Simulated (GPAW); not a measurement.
**STM contrast on O/Ti(0001)**

The cell holds 5 atoms: 4 Ti and 1 O. Cell: a = 2.950 Å, b = 2.950 Å, c = 26.512 Å, α = 90.0°, β = 90.0°, γ = 60.0°. Vacuum lies along c.

```xyz
5
Lattice="2.9500 0.0000 0.0000 1.4750 2.5548 0.0000 0.0000 0.0000 26.5124" Properties=species:S:1:pos:R:3
Ti    2.9500    1.7032    9.0000
Ti    0.0000    0.0000   11.3423
Ti    2.9500    1.7032   13.6746
Ti    0.0000    0.0000   16.1654
O     1.4750    0.8516   17.0399
```

```
method                              : GPAW, PAW setups; slab in vacuum (and 1 further level or step)
program                             : GPAW 26.7.0
settings of one run                 : mode pw, cutoff 500 eV, PBE, k mesh (12, 12), fermi-dirac smearing, smearing width 0.1 eV, nbands 160, dipole on, probe 6.8 Å, height 3 Å, STM (-1, 1) V
cost                                : 3 runs, 49 min in all on 1 thread of Arm Neoverse V2, shared host (the runs of this entry)
notes                               : This run has no spin polarisation, although Ti can carry a moment. The images are of Tersoff-Hamann type: an s-wave tip, no tip-sample forces, heights closer than in a microscope. The runs had no spin polarisation, so a magnetic state, which thin layers of d-metal atoms can have, wasn’t tested. The in-plane lattice was kept as typed, which isn’t the functional’s own and leaves some strain; spin-orbit coupling and temperature are left out.
work function, upper and lower face : 5.083 and 4.434 eV
dipole along the normal             : -0.0278 e Å
corrugation at -1 V                 : 0.129 Å as printed, 0.11 Å or less without short-wave noise
corrugation at 1 V                  : 0.188 Å
```

At -1 V GPAW's map carries short-wave noise, which can't be real at this height: without waves under 1.5 Å it spans 0.11 Å against 0.13 Å printed. The reading below uses the filtered value, which may still be too high. The corrugation at constant current is largest at 1 V, where the tip height varies by 0.19 Å over the cell. Negative sample bias images filled states, positive bias empty ones.

[Logs are printed without paths, hosts, clocks, repeated set-up lines and the standing remarks that a program may print on its own settings, such as how far it seeks lower states.]

[Hosts, paths, dates, database ids (printed as entryN), source tags and the programs' standing remarks are cut or masked in the printed files.]
